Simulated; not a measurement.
**What other settings do to the phonons of Mg2CuO2F (built on the sites of a database entry of Ba2CuClO2)**

Wanted: the effect of changed and faulty phonon settings on Mg2CuO2F (built on the sites of a database entry of Ba2CuClO2).

Calculated with an electronic-structure code; DFT PBEsol, scalar-relativistic, plane waves, PAW.

The structure was built from a prototype and need not be the compound's stable phase.

## Step 1: The structure

Symmetry: R-3m, No. 166, trigonal system. The conventional cell has a = 3.191 Å, b = 3.191 Å, c = 23.833 Å, α = 90.00°, β = 90.00°, γ = 120.00°. Nearest to Mg lie 3 O at 1.94 Å and 3 F at 2.40 Å. Nearest to Cu lie 2 O at 1.83 Å. Nearest to F lie 6 Mg at 2.40 Å. O has 1 Cu at 1.83 Å and 3 Mg at 1.94 Å nearest. Farther neighbours and most contacts between anions are not listed.

As a file:

```cif
data_structure
_symmetry_space_group_name_H-M 'P 1'
_symmetry_Int_Tables_number 1
_cell_length_a 8.1552
_cell_length_b 8.1552
_cell_length_c 8.1552
_cell_angle_alpha 22.567
_cell_angle_beta 22.567
_cell_angle_gamma 22.567
_cell_volume 70.07
loop_
_atom_site_label
_atom_site_type_symbol
_atom_site_fract_x
_atom_site_fract_y
_atom_site_fract_z
_atom_site_occupancy
Mg1 Mg 0.26890 0.26890 0.26890 1
Mg2 Mg 0.73110 0.73110 0.73110 1
Cu3 Cu 0.50000 0.50000 0.50000 1
F4 F 0.00000 0.00000 0.00000 1
O5 O 0.42322 0.42322 0.42322 1
O6 O 0.57678 0.57678 0.57678 1
```

## Step 2: Linear response at the zone centre

The cell comes from relaxations at this level that are not shown. The zone centre is the only wavevector solved here; it holds the modes that light can see, as far as symmetry allows. The response to a homogeneous field gives the Born charges and the dielectric tensor.

input.yaml reads:

```yaml
crystal:
  lattice:
    - [1.5956666644, 0.9212585782, 7.9442894354]
    - [-1.5956666644, 0.9212585782, 7.9442894354]
    - [0.0, -1.8425171565, 7.9442894354]
  atoms:
    - { symbol: Mg, position: [0.2689020258, 0.2689020258, 0.2689020258] }
    - { symbol: Mg, position: [0.7310979742, 0.7310979742, 0.7310979742] }
    - { symbol: Cu, position: [0.5, 0.5, 0.5] }
    - { symbol: F, position: [0.0, 0.0, 0.0] }
    - { symbol: O, position: [0.4232170508, 0.4232170508, 0.4232170508] }
    - { symbol: O, position: [0.5767829492, 0.5767829492, 0.5767829492] }
kpoints:
  mp_grid: { grid: [9, 9, 9] }
hamiltonian:
  xc: pbesol
scf:
  occupations: { method: fixed }
output:
  eigenvalues: true
phonons:
  method: dfpt
  dielectric: true
  rigid_motions: translations
```

Started as:

```sh
> dft run input.yaml --threads 8 --pin off --max-ram 14336MiB --backend cpu --events-out ev --progress --plain --runs-dir out
```

Numbers of over 12 decimals in the logs are rounded to 6 here.

Log:

```text
Engine: dft, aarch64-unknown-linux-gnu
Pseudopotentials: kind: paw
Pseudopotential: Mg, paw, valence charge 10, recommended cutoff 420 eV (normal), Mg.paw
Pseudopotential: Cu, paw, valence charge 19, recommended cutoff 420 eV (normal), Cu.paw
Pseudopotential: F, paw, valence charge 7, recommended cutoff 420 eV (normal), F.paw
Pseudopotential: O, paw, valence charge 6, recommended cutoff 420 eV (normal), O.paw
Functional definition: PBEsol
  exchange = pbesol_x
  correlation = pbesol_c
Crystal: 6 atoms, lattice volume = 70.070 Å³
Basis set: ecut = 420 eV, 1383 PW (Γ), exchange–correlation on 120×120×120 points (8 copies of the dense FFT grid, shifted against one another)
Bands: 35, of which v1, the nominal top of the filled ones, is band 29 counted from 1 (28 counted from 0)
Symmetry: 12 space group operations
k-points: 205 of 729 (irreducible under 2 space group operations, time reversal used)
Non-local potential: Mg, projectors of the file, l = 0: 3, l = 1: 2, l = 2: 1
Non-local potential: Cu, projectors of the file, l = 0: 3, l = 1: 2, l = 2: 3, l = 3: 1
Non-local potential: F, projectors of the file, l = 0: 2, l = 1: 2, l = 2: 1
Non-local potential: O, projectors of the file, l = 0: 2, l = 1: 2, l = 2: 1
PAW form: soft (Blöchl's): semilocal exchange-correlation on the pseudo side does not see the compensation charge
PAW frozen core: Mg, regenerated for the run's functional, and the local potential with it (the file was generated under x = pbe(κ = 0.804, μ = 0.219515), c = pbe(β = 0.066725))
PAW frozen core: Cu, regenerated for the run's functional, and the local potential with it (the file was generated under x = pbe(κ = 0.804, μ = 0.219515), c = pbe(β = 0.066725))
PAW frozen core: F, regenerated for the run's functional, and the local potential with it (the file was generated under x = pbe(κ = 0.804, μ = 0.219515), c = pbe(β = 0.066725))
PAW frozen core: O, regenerated for the run's functional, and the local potential with it (the file was generated under x = pbe(κ = 0.804, μ = 0.219515), c = pbe(β = 0.066725))
PAW one-centre angular grid: Mg, 110 points (default); XC on 64 Gauss nodes
PAW one-centre angular grid: Cu, 590 points (default); XC on 64 Gauss nodes
PAW one-centre angular grid: F, 110 points (default); XC on 64 Gauss nodes
PAW one-centre angular grid: O, 110 points (default); XC on 64 Gauss nodes
Initial density: superposition of atomic densities (neutral atoms: chi_scale 0, normalization atom), corrected by the library's trained network
Initial wavefunctions: pseudopotential atomic-orbital guess
Functional: x = pbesol(κ = 0.804, μ = 0.123457), c = pbesol(β = 0.046)
SCF iter   1: F=—  HF=-12340.552566 eV  |F-HF|=—  |Δ(HF+E_count)|=         —  Δρ=1.58e-2  dr2=1.69e-1  ethr=1.77e-3  ⟨swp⟩=5.0  Hψ=24720  notcnv=0  defer=819
preconditioner: auto → Resta (q_TF=auto, 2.644 Å⁻¹)  ε∞=4.9  [insulator: Δε(μ)=1.545 eV  Ē_g=13.111 eV  n_scr=30 (ndim 8)  ℏωp=25.9 eV  f_vac=0.015  ε∞_Penn≈4.9]
SCF iter   2: F=—  HF=-12340.508776 eV  |F-HF|=—  |Δ(HF+E_count)|=   4.38e-2  Δρ=3.15e-3  dr2=1.42e-2  ethr=2.92e-4  ⟨swp⟩=2.0  Hψ=12732  notcnv=0  defer=805
SCF iter   3: F=—  HF=-12340.506576 eV  |F-HF|=—  |Δ(HF+E_count)|=   2.20e-3  Δρ=3.59e-3  dr2=7.95e-3  ethr=2.46e-5  ⟨swp⟩=2.4  Hψ=10893  notcnv=0  defer=820
SCF iter   4: F=—  HF=-12340.505251 eV  |F-HF|=—  |Δ(HF+E_count)|=   1.33e-3  Δρ=1.70e-3  dr2=3.37e-3  ethr=1.37e-5  ⟨swp⟩=2.0  Hψ=12598  notcnv=0  defer=820
SCF iter   5: F=—  HF=-12340.504435 eV  |F-HF|=—  |Δ(HF+E_count)|=   8.16e-4  Δρ=6.50e-4  dr2=5.41e-4  ethr=5.82e-6  ⟨swp⟩=2.0  Hψ=8709  notcnv=0  defer=814
SCF iter   6: F=—  HF=-12340.504298 eV  |F-HF|=—  |Δ(HF+E_count)|=   1.38e-4  Δρ=1.65e-4  dr2=2.25e-5  ethr=9.32e-7  ⟨swp⟩=2.0  Hψ=9588  notcnv=0  defer=739
SCF iter   7: F=—  HF=-12340.504296 eV  |F-HF|=—  |Δ(HF+E_count)|=   1.79e-6  Δρ=5.93e-5  dr2=1.74e-6  ethr=3.89e-8  ⟨swp⟩=2.0  Hψ=9489  notcnv=0  defer=377
SCF iter   8: F=—  HF=-12340.504282 eV  |F-HF|=—  |Δ(HF+E_count)|=   1.43e-5  Δρ=1.27e-5  dr2=9.86e-8  ethr=2.99e-9  ⟨swp⟩=2.0  Hψ=9470  notcnv=0  defer=334
SCF iter   9: F=—  HF=-12340.504282 eV  |F-HF|=—  |Δ(HF+E_count)|=   5.05e-8  Δρ=5.59e-6  dr2=2.27e-8  ethr=1.70e-10  ⟨swp⟩=2.1  Hψ=10156  notcnv=0  defer=334
SCF iter  10: F=—  HF=-12340.504282 eV  |F-HF|=—  |Δ(HF+E_count)|=   3.26e-9  Δρ=8.22e-7  dr2=8.61e-10  ethr=3.91e-11  ⟨swp⟩=2.0  Hψ=10331  notcnv=0  defer=334
SCF iter  11: F=—  HF=-12340.504282 eV  |F-HF|=—  |Δ(HF+E_count)|=  2.02e-10  Δρ=1.20e-6  dr2=7.21e-10  ethr=1.48e-12  ⟨swp⟩=2.0  Hψ=11571  notcnv=0  defer=334
SCF iter  12: F=—  HF=-12340.504282 eV  |F-HF|=—  |Δ(HF+E_count)|=  8.37e-11  Δρ=6.23e-7  dr2=1.63e-10  ethr=1.24e-12  ⟨swp⟩=2.0  Hψ=9457  notcnv=0  defer=334
SCF iter  13: F=-12340.504282 eV  HF=-12340.504282 eV  |F-HF|=4.91e-11  |Δ(HF+E_count)|=  2.36e-11  Δρ=3.32e-7  dr2=4.96e-11  ethr=1.00e-12  ⟨swp⟩=11.2  Hψ=38726  notcnv=0
SCF 1 converged in 13 iterations: F = -12340.504282 eV  dr2 = 4.96e-11
  greatest PAW one-centre occupation: 1.000 electrons in one spin orbital (limit 2), on the Cu atom at site 2 (counted from 0), in its partial waves of l = 0
NSCF: frozen V_eff on 10 k-points
DFPT response loops at Γ: preconditioner auto → Resta (q_TF=auto, 2.644 Å⁻¹)  ε∞=6.7 (no band partly filled); β = 1.00, the filter's whole step (`scf.mixing.beta` (0.50) is not read by the response loops at its default; to damp them type it under 1.00, their step now; it binds the ground state too); Broyden in place of MSR1
── the response to a field inside a basis, on 10×10×10 k-points: an SCF that follows is theirs, and a resumed run solves both again ──
Bands: 30, of which v1, the nominal top of the filled ones, is band 29 counted from 1 (28 counted from 0)
k-points: 110 of 1000
Initial density: handed on by an earlier stage of this run
Initial wavefunctions: pseudopotential atomic-orbital guess (no wavefunctions were taken with the density)
Eigensolver: Dense (110 Hₖ)
SCF iter   1: F=—  HF=-12340.466635 eV  |F-HF|=—  |Δ(HF+E_count)|=         —  Δρ=5.15e-4  dr2=4.17e-5  ethr=1.00e-1
preconditioner: auto → Resta (q_TF=auto, 2.644 Å⁻¹)  ε∞=8.5  [insulator: Δε(μ)=1.380 eV  Ē_g=9.451 eV  n_scr=30 (ndim 8)  ℏωp=25.9 eV  f_vac=0.013  ε∞_Penn≈8.5]
SCF iter   2: F=—  HF=-12340.466633 eV  |F-HF|=—  |Δ(HF+E_count)|=   2.04e-6  Δρ=3.02e-4  dr2=3.50e-5  ethr=7.19e-8
SCF iter   3: F=—  HF=-12340.466635 eV  |F-HF|=—  |Δ(HF+E_count)|=   2.01e-6  Δρ=2.00e-4  dr2=1.22e-5  ethr=6.03e-8
SCF iter   4: F=—  HF=-12340.466631 eV  |F-HF|=—  |Δ(HF+E_count)|=   4.02e-6  Δρ=7.88e-5  dr2=2.53e-6  ethr=2.10e-8
SCF iter   5: F=—  HF=-12340.466631 eV  |F-HF|=—  |Δ(HF+E_count)|=   4.36e-7  Δρ=1.70e-5  dr2=1.05e-7  ethr=4.36e-9
SCF iter   6: F=-12340.466631 eV  HF=-12340.466631 eV  |F-HF|=2.17e-8  |Δ(HF+E_count)|=   5.48e-8  Δρ=7.16e-6  dr2=2.66e-8  ethr=1.81e-10
SCF 1 converged in 6 iterations: F = -12340.466631 eV  dr2 = 2.66e-8
DFPT response loops at Γ: preconditioner auto → Resta (q_TF=auto, 2.644 Å⁻¹)  ε∞=6.6 (no band partly filled); β = 1.00, the filter's whole step (`scf.mixing.beta` (0.50) is not read by the response loops at its default; to damp them type it under 1.00, their step now; it binds the ground state too); Broyden in place of MSR1
SCF converged after 13 iterations
Free energy (F): -12340.504282 eV
Harris-Foulkes:  -12340.504282 eV  (|F-HF|=4.91e-11)
Internal energy: -12340.504282 eV  (E = F + TS)
E sigma→0 (E₀):  -12340.504282 eV
Fermi energy:    7.993644 eV
--- Per-component energies (eV) ---
  E_band       = -1171.341986
  E_kinetic    = 1012.723374
  E_local      = -9438.890669  (includes V_loc(G=0)·N_el)
  E_nonlocal   = 758.138649
  E_hartree    = 3810.150296
  E_xc         = -371.995774
  E_vxc        = -479.906601  (∫ρ·V_xc dr)
  E_paw        = -2689.572285  (= ΣΔE_a)
  E_vpaw       = -643.714945  (= ΣTr[D̂ρ^β])
  E_aug_tail   = 0.007060  (compensation charges beyond the density's cutoff)
  E_ewald      = -5421.501877
  E_core_change = 0.436945  (= ΣΔE_core)
  E_smearing   = -0.000000  (= −TS)
  E_closure    = 0.000000  (closes the sum)
  Σ components = -12340.504282   (vs F -12340.504282, Δ=0.00e0)
--- Band table (eV; the first three rows and the last of 205) ---
  k-point 0: bands = [... 25 lower, 6.6617, 6.6617, 7.5230, 7.5230, 9.3400, 12.6560, 12.7209, 15.9345, ... 2 higher]
  k-point 1: bands = [... 25 lower, 6.6369, 6.7159, 7.4708, 7.5169, 9.7112, 12.6562, 13.1677, 16.2007, ... 2 higher]
  k-point 2: bands = [... 25 lower, 6.6472, 6.8518, 7.3596, 7.5013, 10.5364, 12.6995, 14.1679, 16.6388, ... 2 higher]
  k-point 204: bands = [... 25 lower, 6.6374, 6.7158, 7.4595, 7.5264, 10.6848, 11.1586, 14.0323, 15.7520, ... 2 higher]
--- Phonons (Γ-DFPT): 8 representative perturbations + reference, on 205 of 729 k-points (Σ response iterations 29) ---
  k mesh reduced under 2 symmetry operations, with k and −k counted as one. Each operation leaves every solved perturbation unchanged. A smaller set is not considered because the run solves the response to a homogeneous field
  ASR residual: 2.255e-4 → 0.000e0 eV/Å²; symmetrization residual: 5.694e-6 eV/Å²
  ASR residual per site (eV/Å²): 1.16e-5 1.16e-5 2.26e-4 7.58e-5 8.58e-5 8.58e-5
  Γ frequencies (cm⁻¹): 0.00 0.00 0.00 69.94 69.94 83.27 83.27 156.44 156.44 246.18 284.33 310.72 559.17 559.17 568.58 568.58 641.09 659.42
  ε∞ (high-frequency dielectric tensor):
        4.255144     0.000000     0.000000
        0.000000     4.255144     0.000000
        0.000000     0.000000     3.395546
  ε⁰ (static dielectric tensor: ions relaxed, cell fixed):
       21.988411    -0.000000     0.000000
       -0.000000    21.988411     0.000000
        0.000000     0.000000    11.902318
  ε⁰ − ε∞ (ionic part):
       17.733267    -0.000000     0.000000
       -0.000000    17.733267     0.000000
        0.000000     0.000000     8.506772
  softest optical mode at Γ: 69.94 cm⁻¹; the repairs (sum rule, projections) moved no ω² at Γ by more than (1.79 cm⁻¹)²
  Born effective charges Z* (e; rows j = field, columns β = displacement):
    site 0:
         2.01005   -0.00000    0.00000
         0.00000    2.01005   -0.00000
         0.00000   -0.00000    2.18256
    site 1:
         2.01005   -0.00000    0.00000
         0.00000    2.01005   -0.00000
         0.00000   -0.00000    2.18256
    site 2:
         0.30365    0.00000   -0.00000
         0.00000    0.30365   -0.00000
        -0.00000   -0.00000    1.15708
    site 3:
        -1.20191    0.00000    0.00000
         0.00000   -1.20191    0.00000
        -0.00000    0.00000   -1.78464
    site 4:
        -1.56091    0.00000    0.00000
         0.00000   -1.56091    0.00000
         0.00000    0.00000   -1.86878
    site 5:
        -1.56091   -0.00000    0.00000
         0.00000   -1.56091    0.00000
         0.00000    0.00000   -1.86878
  Z* charge neutrality: 3.674e-3 e pre-enforcement
  solved inside a basis spanned on kpoints, on 10×10×10 k-points, its susceptibility summed on 14×14×14: ε∞ is read to err by 1.2e-2, Z* by 2.1e-2 e (field_mesh: kpoints solves on kpoints); Z* is corrected for what the basis lacks
  optical modes at Γ without the LO–TO term, one row a degenerate level:
      ω (cm⁻¹)  modes    IR ((D/Å)²/amu)
         69.94      2             5.2369
         83.27      2             0.0000
        156.44      2             0.2349
        246.18      1            15.6455
        284.33      1             0.2286
        310.72      1             0.0000
        559.17      2             0.0000
        568.58      2            27.4977
        641.09      1             7.5950
        659.42      1             0.0000
  optical modes at Γ + LO–TO along q̂ = [1.0000, 0.0000, 0.0000]:
      ω (cm⁻¹)  modes    IR ((D/Å)²/amu)
         69.94      1             2.6184
         83.27      2             0.0000
        133.51      1             1.0586
        156.44      1             0.1175
        162.22      1             0.4816
        246.18      1            15.6455
        284.33      1             0.2286
        310.72      1             0.0000
        559.17      2             0.0000
        568.58      1            13.7488
        641.09      1             7.5950
        653.02      1            14.9445
        659.42      1             0.0000
  optical modes at Γ + LO–TO along q̂ = [0.0000, 1.0000, 0.0000]:
      ω (cm⁻¹)  modes    IR ((D/Å)²/amu)
         69.94      1             2.6184
         83.27      2             0.0000
        133.51      1             1.0586
        156.44      1             0.1175
        162.22      1             0.4816
        246.18      1            15.6455
        284.33      1             0.2286
        310.72      1             0.0000
        559.17      2             0.0000
        568.58      1            13.7488
        641.09      1             7.5950
        653.02      1            14.9445
        659.42      1             0.0000
  optical modes at Γ + LO–TO along q̂ = [0.0000, 0.0000, 1.0000]:
      ω (cm⁻¹)  modes    IR ((D/Å)²/amu)
         69.94      2             5.2369
         83.27      2             0.0000
        156.44      2             0.2349
        283.72      1             0.0066
        310.72      1             0.0000
        414.41      1             8.7195
        559.17      2             0.0000
        568.58      2            27.4977
        659.42      1             0.0000
        714.56      1            14.7430
```

Elapsed: 3.5 min, on 8 threads of Arm Neoverse V2, shared host; peak memory 2.6 GiB.

This step gave:

| Property | Result |
| --- | --- |
| gap on the k-mesh | 1.346 eV |
| volume per atom | 11.68 Å³ |
| sum-rule residual before enforcement | 2.26e-4 eV/Å² |
| miss of the charge sum rule | 0.003674 e |
| estimated error of the dielectric tensor | 0.01198 |
| estimated error of the Born charges | 0.02099 e |
| point group | -3m |
| highest optical mode at the zone centre (no LO-TO term) | 659.4 cm⁻¹ |
| lowest optical zone-centre mode | 69.94 cm⁻¹ |
| mean high-frequency dielectric constant | 3.969 |
| largest Born charge (third of the trace) | 2.068 e |
| mean static dielectric constant | 18.63 |
| top of the zone-centre spectrum with the field | 714.6 cm⁻¹ |

Without the LO-TO term. Patterns of degenerate modes are one choice out of their space. Modes at Γ, with each element's share of the kinetic energy:

```tsv
mode	frequency (cm⁻¹)	symmetry	Mg %	Cu %	F %	O %
1	0.0	acoustic	30	39	12	20
2	0.0	acoustic	30	39	12	20
3	0.0	acoustic	30	39	12	20
4	69.9	Eu	7	3	88	2
5	69.9	Eu	7	3	88	2
6	83.3	Eg	63	0	0	37
7	83.3	Eg	63	0	0	37
8	156.4	Eu	29	57	0	13
9	156.4	Eu	29	57	0	13
10	246.2	A2u	46	1	50	3
11	284.3	A2u	24	38	35	4
12	310.7	A1g	88	0	0	12
13	559.2	Eg	37	0	0	63
14	559.2	Eg	37	0	0	63
15	568.6	Eu	34	0	0	66
16	568.6	Eu	34	0	0	66
17	641.1	A2u	0	22	4	74
18	659.4	A1g	12	0	0	88
```

Displacements in mode 4 (69.9 cm⁻¹), the largest set to 1:
```
Mg1  0.01 -0.17  0.00
Mg2  0.01 -0.17  0.00
Cu3  0.01 -0.11  0.00
F4  -0.05  1.00  0.00
O5   0.01 -0.12  0.00
O6   0.01 -0.12  0.00
```

Displacements in mode 18 (659.4 cm⁻¹), the largest set to 1:
```
Mg1  0.00  0.00 -0.29
Mg2  0.00  0.00  0.29
Cu3  0.00  0.00  0.00
F4   0.00  0.00  0.00
O5   0.00  0.00 -1.00
O6   0.00  0.00  1.00
```

Before it was imposed, the acoustic sum rule was missed by 2.3e-4 eV/Å² and the charge sum rule by 0.0037 e. Small misses are needed for a sound result but don't prove that mesh and cutoff are converged. The lowest optical mode is real, 69.9 cm⁻¹.

[end of part 1 of 2]

[Logs are printed without paths, hosts, clocks, repeated set-up lines and the standing remarks that a program may print on its own settings, such as how far it seeks lower states.]

[Hosts, paths, dates, database ids (printed as entryN), source tags and the programs' standing remarks are cut or masked in the printed files.]
